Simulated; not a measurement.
**linear V chain: one chain at several levels of theory**

Aim: how far do the period, the moment and the conductance of the linear V chain depend on the functional, the datasets and spin-orbit coupling, and at what cost?

Calculated with an electronic-structure code; DFT PBE, plane waves, PAW; relaxation of a chain's period, in the first sound run; inputs show where later runs differ.

Most raw output is cut from this account.

## Step 1: The starting structure

The cell holds 1 atom: 1 V. Its edges and angles: a = 7.500 Å, b = 7.500 Å, c = 2.846 Å, α = 90.0°, β = 90.0°, γ = 90.0°. Vacuum lies along a and b. The structure's axis is c.

## Step 2: Relaxing the period, level PBE, cutoff 420 eV

Band widths follow the bond lengths, so the chain is relaxed first. The atoms and the third cell vector are free; the box across stays fixed as vacuum. Moments are seeded so that a magnetic state can form if it lies lower. A Fermi-Dirac smearing is set since the result may be a metal. The pressure printed is a third of the stress's trace over the whole box, vacuum included; only the stress along the axis is relaxed.

Contents of input.yaml:

```yaml
crystal:
  lattice:
    - [7.5, 0.0, 0.0]
    - [0.0, 7.5, 0.0]
    - [0.0, 0.0, 2.8458]
  atoms:
    - { symbol: V, position: [0.5, 0.5, 0.0], spin: 3.0 }
magnetization:
  spin_polarized: true
kpoints:
  mp_grid: { grid: [1, 1, 29] }
scf:
  occupations: { method: fermi_dirac, width: 0.05 }
hamiltonian:
  xc: pbe
relax:
  cell: { fix: [a, b, alpha, beta, gamma] }
  max_steps: 60
```

Command:

```bash
$ dft run input.yaml --threads 4 --pin off --max-ram 8192MiB --backend cpu --events-out ev --progress --plain --runs-dir out
```

The job ended after 6.4 s (4 threads of Arm Neoverse V1, shared host; peak memory 0.42 GiB; 22 s of CPU time).

Relaxation path:

| step | energy less that of the first step (eV) | largest force component (eV/Å) | pressure (GPa) | volume (Å³) |
| --- | --- | --- | --- | --- |
| 1 | 0.0000 | 0.0000 | -0.70 | 160.08 |
| 2 | -0.0404 | 0.0000 | -0.54 | 155.57 |
| 3 | -0.0721 | 0.0000 | -0.15 | 147.76 |
| 4* | -0.0716 | 0.0000 | -0.15 | 147.76 |

Relaxation steps marked * repeat the geometry before them on a plane-wave basis chosen anew for their cell, so energy and pressure can jump there.

| cell as run | before | after | change |
| --- | --- | --- | --- |
| c (Å) | 2.846 | 2.627 | -7.7 % |

Final coordinates:

```cif
data_structure
_symmetry_space_group_name_H-M 'P 1'
_symmetry_Int_Tables_number 1
_cell_length_a 7.5000
_cell_length_b 7.5000
_cell_length_c 2.6269
_cell_angle_alpha 90.000
_cell_angle_beta 90.000
_cell_angle_gamma 90.000
_cell_volume 147.76
loop_
_atom_site_label
_atom_site_type_symbol
_atom_site_fract_x
_atom_site_fract_y
_atom_site_fract_z
_atom_site_occupancy
V1 V 0.50000 0.50000 0.00000 1
```

Numbers from this step:

| Item | Value |
| --- | --- |
| energy at zero smearing | -2908.4127 eV |
| total moment | 4.055 μB |
| absolute moment | 4.055 μB |
| cell length along the wire | 2.627 Å |

Site moment by atom:

| atom | site moment (μB) |
| --- | --- |
| V1 | 2.96 |

The cell's length comes to 2.627 Å with an absolute moment of 4.06 μB a cell.

## Step 3: The wire at its relaxed period, level PBE, cutoff 420 eV

This step: DFT PBE, plane waves, PAW; channels and complex bands of a perfect chain.

At the relaxed period the Bloch states of the perfect chain are found at each energy: those that move forward count the open channels, and those that decay describe how a disturbance dies away inside the wire itself. An energy step of 0.035 eV is under the 0.039 eV that the program asks for its thermal average at 300 K.

Contents of input.yaml:

```yaml
crystal:
  lattice:
    - [7.5, 0.0, 0.0]
    - [0.0, 7.5, 0.0]
    - [0.0, 0.0, 2.6269089113]
  atoms:
    - { symbol: V, position: [0.5, 0.5, 0.0], spin: 2.96 }
magnetization:
  spin_polarized: true
kpoints:
  mp_grid: { grid: [1, 1, 31] }
  band_path: { path: ["Γ", Z], npoints: 60 }
scf:
  occupations: { method: fermi_dirac, width: 0.05 }
hamiltonian:
  xc: pbe
output:
  transmission:
    e_range: [-2, 2]
    de: 0.035
    kmesh: [1, 1]
    reduced_basis: true
    leads: [[0, 0]]
  dos: { projected: true, e_range: [-6, 4] }
  write_potential: true
  write_density: true
  volumetric_format: npy
  elf: true
```

Run time: 26 s. Hardware: 4 threads; peak memory 0.52 GiB.

Numbers from this step:

* energy at zero smearing: -2908.4159 eV
* total moment: 4.036 μB
* absolute moment: 4.036 μB
* channels at the energy nearest the Fermi level, spin up: 5
* channels at the energy nearest the Fermi level, spin down: 1
* conductance of the lead as this run defines it: 3.187 G₀
* band gap: 0 eV

Open channels of the lead against energy, zero at the Fermi level:

```
energy (eV)  spin up  spin down
     -2.000        1          0
     -1.790        1          0
     -1.615        3          1
     -1.405        3          1
     -1.195        4          1
     -0.985        4          1
     -0.810        4          1
     -0.600        5          1
     -0.390        6          1
     -0.215        6          1
     -0.005        5          1
      0.205        4          1
      0.415        3          1
      0.590        3          1
      0.800        3          2
      1.010        1          4
      1.185        3          4
      1.395        3          4
      1.605        3          4
      1.815        3          4
```

Spin up; the slowest values at each energy, most degenerate partners merged, listed up to 1.5 1/Å. The Im kz of the slowest decaying states by energy, zero at the Fermi level:

```csv
energy (eV),decay 1 (Å⁻¹),decay 2 (Å⁻¹),decay 3 (Å⁻¹),decay 4 (Å⁻¹)
-2.000,0.354,0.466,0.916,0.917
-1.790,0.221,0.379,0.857,0.861
-1.615,0.284,0.801,0.810,1.09
-1.405,0.0490,0.723,0.740,1.07
-1.195,0.626,0.656,1.04,1.13
-0.985,0.497,0.549,1.02,1.10
-0.810,0.335,0.427,0.994,1.08
-0.600,0.141,0.969,1.05,1.24
-0.390,0.944,1.02,1.21,1.36
-0.215,0.923,0.999,1.18,1.35
-0.005,0.0792,0.898,0.969,1.15
0.205,0.245,0.403,0.874,0.937
0.415,0.0662,0.449,0.540,0.850
0.590,0.215,0.551,0.621,0.832
0.800,0.305,0.641,0.698,0.811
1.010,0.0333,0.369,0.712,0.759
1.185,0.411,0.761,0.774,0.778
1.395,0.454,0.734,0.764,0.811
1.605,0.491,0.692,0.751,0.855
1.815,0.523,0.647,0.741,0.863
```

Spin down; the slowest values at each energy, most degenerate partners merged, listed up to 1.5 1/Å. Im kz of the slowest decaying states against energy, zero at the Fermi level:

```csv
energy (eV),decay 1 (Å⁻¹),decay 2 (Å⁻¹),decay 3 (Å⁻¹),decay 4 (Å⁻¹)
-2.0000,0.241,0.865,0.941,1.20
-1.7550,0.122,0.827,0.905,1.17
-1.5100,0.787,0.868,1.14,1.17
-1.2650,0.744,0.827,1.10,1.14
-0.9850,0.692,0.776,1.06,1.11
-0.7400,0.643,0.728,1.03,1.08
-0.4950,0.589,0.674,0.988,1.05
-0.2500,0.530,0.614,0.947,1.01
-0.0050,0.461,0.544,0.903,0.980
0.2400,0.380,0.460,0.855,0.946
0.4850,0.273,0.351,0.802,0.901
0.7650,0.127,0.733,0.836,0.866
1.0100,0.663,0.772,0.826,0.921
1.2550,0.579,0.697,0.784,0.882
1.5000,0.471,0.607,0.739,0.842
1.7450,0.311,0.491,0.690,0.798
```

The electronic bands at the labelled points (eV, zero at the Fermi level):

```
  point   up 7   up 8   up 9  up 10  down 5  down 6  down 7  down 8
      Γ  -0.68  -0.58   0.93   0.93   -1.67    0.74    1.92    2.15
halfway  -0.80  -0.56  -0.35  -0.23    0.14    1.59    1.59    1.85
      Z  -0.01   0.13   0.40   2.06    0.81    0.81    2.88    2.91
```

Spin density in the ca plane at fractional y = 0.500, with atoms of V within 0.2 Å of it.

Ten even steps from '_' (0.0 e/Å³) to '@' (3.6 e/Å³), each cell a mean:
```
____________________________
____________________________
____________________________
____________________________
____________________________
____________________________
____________________________
____________________________
____________________________
......__________________....
++==::..______________..::==
@@%%==::______________::==%%
##**--..______________..--**
::::..__________________..::
____________________________
____________________________
____________________________
____________________________
____________________________
____________________________
____________________________
____________________________
____________________________
____________________________
```
Columns run along c (2.6 Å), rows up along a (7.5 Å). Atoms in or near the plane, at fractional coordinates: V at (0.00, 0.50).

ELF in the ca plane at fractional y = 0.500, with atoms of V within 0.2 Å of it. It is the smooth field of the valence electrons, not physical close to the nuclei.

Ten even steps from '0' (0.01) to '9' (0.76), each cell a mean:
```
00000000000000
00000000000000
11111111111111
22222222222222
22233333333322
33334555554333
22334566654332
11223567653221
32222356532222
77532245422357
99974234324799
99996334336999
99985234325899
88753245423578
44322356532234
21123467643211
22234567654322
23334556554333
22333444443332
22222222222222
11111111111111
00000000000000
00000000000000
00000000000000
```
Columns run along c (2.6 Å), rows up along a (7.5 Å). Atoms in or near the plane, at fractional coordinates: V at (0.00, 0.50).

Valence density in the ca plane at fractional y = 0.500, with atoms of V within 0.2 Å of it. It is the smooth field of the valence electrons, not physical close to the nuclei.

Ten steps, logarithmic in the rise over the least value, from '0' (0 e/Å³) to '9' (16 e/Å³), each cell a mean:
```
00000000000000
00000000000000
00000000000000
00000000000000
00000000000000
00000000000000
00000000000000
10000000000000
22211111111122
65432111112345
88764221224678
99874322234789
99864222224689
77643211123467
33221111111223
11110000000111
00000000000000
00000000000000
00000000000000
00000000000000
00000000000000
00000000000000
00000000000000
00000000000000
```
Columns run along c (2.6 Å), rows up along a (7.5 Å). Atoms in or near the plane, at fractional coordinates: V at (0.00, 0.50).

By hand: the program gives 4.3893 × 10^14 S/m² over the cell's cross-section of 56.25 Å² = 5.625 × 10^-19 m², so one cell conducts 2.469 × 10^-4 S. Divided by G0 = 2e²/h = 7.748 × 10^-5 S this is 3.19 G0, a resistance of 4.05 kΩ.

At the computed energy nearest the Fermi level there are 5 spin-up and 1 spin-down channels, and the thermal average gives 3.19 G₀.

## Step 4: The relaxed wire

This step: DFT RPBE, plane waves, PAW; relaxation of a chain's period.

The relaxation is repeated under another functional. RPBE strengthens the exchange enhancement and tends to longer, weaker bonds than PBE.

input.yaml, the sections that differ from step 3:

```yaml
crystal:
  lattice:
    - [7.5, 0.0, 0.0]
    - [0.0, 7.5, 0.0]
    - [0.0, 0.0, 2.8458]
  atoms:
    - { symbol: V, position: [0.5, 0.5, 0.0], spin: 3.0 }
kpoints:
  mp_grid: { grid: [1, 1, 29] }
hamiltonian:
  xc: rpbe
relax:
  cell: { fix: [a, b, alpha, beta, gamma] }
  max_steps: 60
# magnetization, scf: as in step 3
# output: removed
```

Wall time 7 s (4 threads); peak memory 0.42 GiB; 24 s of CPU time.

Step by step:

| step | energy less that of the first step (eV) | largest force component (eV/Å) | pressure (GPa) | volume (Å³) |
| --- | --- | --- | --- | --- |
| 1 | 0.0000 | 0.0000 | -0.58 | 160.08 |
| 2 | -0.0249 | 0.0000 | -0.45 | 156.54 |
| 3 | -0.0448 | 0.0000 | -0.07 | 148.73 |
| 4 | -0.0455 | 0.0000 | -0.14 | 149.93 |
| 5* | -0.0449 | 0.0000 | -0.14 | 149.93 |

Relaxation steps marked * repeat the geometry before them on a plane-wave basis chosen anew for their cell, so energy and pressure can jump there.

```
cell as run  before  after  change
      c (Å)   2.846  2.665  -6.3 %
```

The relaxed structure:

```cif
data_structure
_symmetry_space_group_name_H-M 'P 1'
_symmetry_Int_Tables_number 1
_cell_length_a 7.5000
_cell_length_b 7.5000
_cell_length_c 2.6655
_cell_angle_alpha 90.000
_cell_angle_beta 90.000
_cell_angle_gamma 90.000
_cell_volume 149.93
loop_
_atom_site_label
_atom_site_type_symbol
_atom_site_fract_x
_atom_site_fract_y
_atom_site_fract_z
_atom_site_occupancy
V1 V 0.50000 0.50000 0.00000 1
```

The cell's length comes to 2.665 Å, +1.5 % against the first run, with an absolute moment of 4.08 μB a cell.

## Step 5: The wire at its relaxed period, level RPBE, cutoff 420 eV

This step: DFT RPBE, plane waves, PAW; channels and complex bands of a perfect chain.

The channels are counted again under RPBE, at the period that it gave.

input.yaml, the sections that differ from step 4:

```yaml
crystal:
  lattice:
    - [7.5, 0.0, 0.0]
    - [0.0, 7.5, 0.0]
    - [0.0, 0.0, 2.6654703563]
  atoms:
    - { symbol: V, position: [0.5, 0.5, 0.0], spin: 3.0 }
kpoints:
  mp_grid: { grid: [1, 1, 31] }
  band_path: { path: ["Γ", Z], npoints: 60 }
output:
  transmission:
    e_range: [-2, 2]
    de: 0.035
    kmesh: [1, 1]
    reduced_basis: true
    leads: [[0, 0]]
  dos: { projected: true, e_range: [-6, 4] }
# magnetization, scf, hamiltonian: as in step 4
# relax: removed
```

Wall time 28 s (4 threads); peak memory 0.54 GiB.

Open channels of the lead against energy, zero at the Fermi level:

| energy (eV) | spin up | spin down |
| --- | --- | --- |
| -2.000 | 1 | 0 |
| -1.895 | 1 | 0 |
| -1.790 | 1 | 0 |
| -1.685 | 1 | 0 |
| -1.615 | 1 | 0 |
| -1.510 | 3 | 1 |
| -1.405 | 3 | 1 |
| -1.300 | 4 | 1 |
| -1.195 | 4 | 1 |
| -1.090 | 4 | 1 |
| -0.985 | 4 | 1 |
| -0.915 | 4 | 1 |
| -0.810 | 4 | 1 |
| -0.705 | 5 | 1 |
| -0.600 | 5 | 1 |
| -0.495 | 5 | 1 |
| -0.390 | 6 | 1 |
| -0.285 | 6 | 1 |
| -0.215 | 6 | 1 |
| -0.110 | 6 | 1 |
| -0.005 | 5 | 1 |
| 0.100 | 5 | 1 |
| 0.205 | 4 | 1 |
| 0.310 | 4 | 1 |
| 0.415 | 3 | 1 |
| 0.485 | 3 | 1 |
| 0.590 | 3 | 1 |
| 0.695 | 3 | 1 |
| 0.800 | 3 | 1 |
| 0.905 | 1 | 2 |
| 1.010 | 1 | 4 |
| 1.115 | 1 | 4 |
| 1.185 | 1 | 4 |
| 1.290 | 3 | 4 |
| 1.395 | 3 | 4 |
| 1.500 | 3 | 4 |
| 1.605 | 3 | 4 |
| 1.710 | 3 | 4 |
| 1.815 | 3 | 4 |
| 1.885 | 3 | 4 |

At the computed energy nearest the Fermi level there are 5 spin-up and 1 spin-down channels, and the thermal average gives 3.02 G₀.

## Step 6: The relaxed wire

This step: DFT LDA, plane waves, PAW; relaxation of a chain's period.

The relaxation is repeated under another functional. LDA has no gradient terms and tends to overbind, so it marks the short end of the likely bond lengths.

input.yaml, the sections that differ from step 5:

```yaml
crystal:
  lattice:
    - [7.5, 0.0, 0.0]
    - [0.0, 7.5, 0.0]
    - [0.0, 0.0, 2.8458]
  atoms:
    - { symbol: V, position: [0.5, 0.5, 0.0], spin: 3.0 }
kpoints:
  mp_grid: { grid: [1, 1, 29] }
hamiltonian:
  xc: lda
relax:
  cell: { fix: [a, b, alpha, beta, gamma] }
  max_steps: 60
# magnetization, scf: as in step 5
# output: removed
```

It took 5.6 s on 4 threads; peak memory 0.39 GiB; 19 s of CPU time.

The steps of the relaxation:

| step | energy less that of the first step (eV) | largest force component (eV/Å) | pressure (GPa) | volume (Å³) |
| --- | --- | --- | --- | --- |
| 1 | 0.0000 | 0.0000 | -0.99 | 160.08 |
| 2 | -0.0907 | 0.0000 | -0.77 | 153.35 |
| 3 | -0.1512 | 0.0000 | -0.36 | 145.67 |
| 4 | -0.1559 | 0.0000 | -0.06 | 141.72 |
| 5 | -0.1569 | 0.0000 | -0.15 | 142.76 |
| 6* | -0.1566 | 0.0000 | -0.15 | 142.76 |

Relaxation steps marked * repeat the geometry before them on a plane-wave basis chosen anew for their cell, so energy and pressure can jump there.

```
cell as run  before  after   change
      c (Å)   2.846  2.538  -10.8 %
```

The relaxed structure:

```
V
1.0
     7.50000    0.00000    0.00000
     0.00000    7.50000    0.00000
     0.00000    0.00000    2.53799
V
1
Cartesian
  3.7500 3.7500 0.0000
```

The cell's length comes to 2.538 Å, -3.4 % against the first run, with an absolute moment of 4.04 μB a cell.

## Step 7: Bands of the perfect wire, level LDA, cutoff 420 eV

This step: DFT LDA, plane waves, PAW; channels and complex bands of a perfect chain.

The channels are counted again under LDA, at the period that it gave.

input.yaml, the sections that differ from step 6:

```yaml
crystal:
  lattice:
    - [7.5, 0.0, 0.0]
    - [0.0, 7.5, 0.0]
    - [0.0, 0.0, 2.5379906964]
  atoms:
    - { symbol: V, position: [0.5, 0.5, 0.0], spin: 2.9 }
kpoints:
  mp_grid: { grid: [1, 1, 32] }
  band_path: { path: ["Γ", Z], npoints: 60 }
output:
  transmission:
    e_range: [-2, 2]
    de: 0.035
    kmesh: [1, 1]
    reduced_basis: true
    leads: [[0, 0]]
  dos: { projected: true, e_range: [-6, 4] }
# magnetization, scf, hamiltonian: as in step 6
# relax: removed
```

Run time: 21 s. Hardware: 4 threads; peak memory 0.51 GiB; 76 s of CPU time.

At the computed energy nearest the Fermi level there are 6 spin-up and 1 spin-down channels, and the thermal average gives 3.44 G₀.

## Step 8: Relaxation of atoms and period, cutoff 500 eV

This step: DFT r2SCAN, plane waves, PAW; relaxation of a chain's period.

The relaxation is repeated under another functional. r2SCAN also reads the kinetic-energy density; it often gives larger moments and wider gaps than PBE, at a higher cost. Against the first PBE run of this kind, the cutoff is 500 eV against 420.

input.yaml, the sections that differ from step 7:

```yaml
crystal:
  lattice:
    - [7.5, 0.0, 0.0]
    - [0.0, 7.5, 0.0]
    - [0.0, 0.0, 2.8458]
  atoms:
    - { symbol: V, position: [0.5, 0.5, 0.0], spin: 3.0 }
kpoints:
  mp_grid: { grid: [1, 1, 29] }
hamiltonian:
  xc: r2scan
relax:
  cell: { fix: [a, b, alpha, beta, gamma] }
  max_steps: 60
# magnetization, scf: as in step 7
# output: removed
```

It took 27 s on 4 threads; peak memory 0.82 GiB.

Relaxation path:

| step | energy less that of the first step (eV) | largest force component (eV/Å) | pressure (GPa) | volume (Å³) |
| --- | --- | --- | --- | --- |
| 1 | 0.0000 | 0.0000 | -0.58 | 160.08 |
| 2 | -0.0221 | 0.0000 | -0.50 | 156.80 |
| 3 | -0.0564 | 0.0000 | -0.24 | 149.00 |
| 4 | -0.0572 | 0.0000 | -0.14 | 147.40 |
| 5 | -0.0573 | 0.0000 | -0.16 | 147.78 |
| 6* | -0.0566 | 0.0000 | -0.17 | 147.78 |

Relaxation steps marked * repeat the geometry before them on a plane-wave basis chosen anew for their cell, so energy and pressure can jump there.

```
cell as run  before  after  change
      c (Å)   2.846  2.627  -7.7 %
```

Final coordinates:

```
V
1.0
     7.50000    0.00000    0.00000
     0.00000    7.50000    0.00000
     0.00000    0.00000    2.62722
V
1
Direct
  0.50000 0.50000 0.00000
```

The cell's length comes to 2.627 Å, +0.0 % against the first run, with an absolute moment of 4.13 μB a cell.

## Step 9: Bands of the perfect wire, level r2SCAN, cutoff 500 eV

This step: DFT r2SCAN, plane waves, PAW; channels and complex bands of a perfect chain.

The channels are counted again under r2SCAN, at the period that it gave. Its window is narrower, to save time.

input.yaml, the sections that differ from step 8:

```yaml
crystal:
  lattice:
    - [7.5, 0.0, 0.0]
    - [0.0, 7.5, 0.0]
    - [0.0, 0.0, 2.627219278]
  atoms:
    - { symbol: V, position: [0.5, 0.5, 0.0], spin: 3.03 }
kpoints:
  mp_grid: { grid: [1, 1, 31] }
  band_path: { path: ["Γ", Z], npoints: 60 }
output:
  transmission:
    e_range: [-0.7, 0.7]
    de: 0.035
    kmesh: [1, 1]
    reduced_basis: true
    leads: [[0, 0]]
  dos: { projected: true, e_range: [-6, 4] }
# magnetization, scf, hamiltonian: as in step 8
# relax: removed
```

Elapsed: 45 s, on 4 threads; peak memory 0.8 GiB.

At the computed energy nearest the Fermi level there are 5 spin-up and 1 spin-down channels, and the thermal average gives 3.00 G₀.

## Step 10: Comparing the runs

Times are for 4 threads of Arm Neoverse V1, shared host. Results by setting:

```
no.   level  conductance of the lead as this run defines it (G₀)  absolute moment (μB)  time  memory (GiB)
  1     PBE                                                3.187                 4.036  26 s          0.52
  2    RPBE                                                3.023                 4.041  28 s          0.54
  3     LDA                                                3.442                 4.052  21 s          0.51
  4  r2SCAN                                                3.000                 4.161  45 s           0.8
```

(Part 1 of 2 ends here.)

[Logs are printed without paths, hosts, clocks, repeated set-up lines and the standing remarks that a program may print on its own settings, such as how far it seeks lower states.]

[Hosts, paths, dates, database ids (printed as entryN), source tags and the programs' standing remarks are cut or masked in the printed files.]
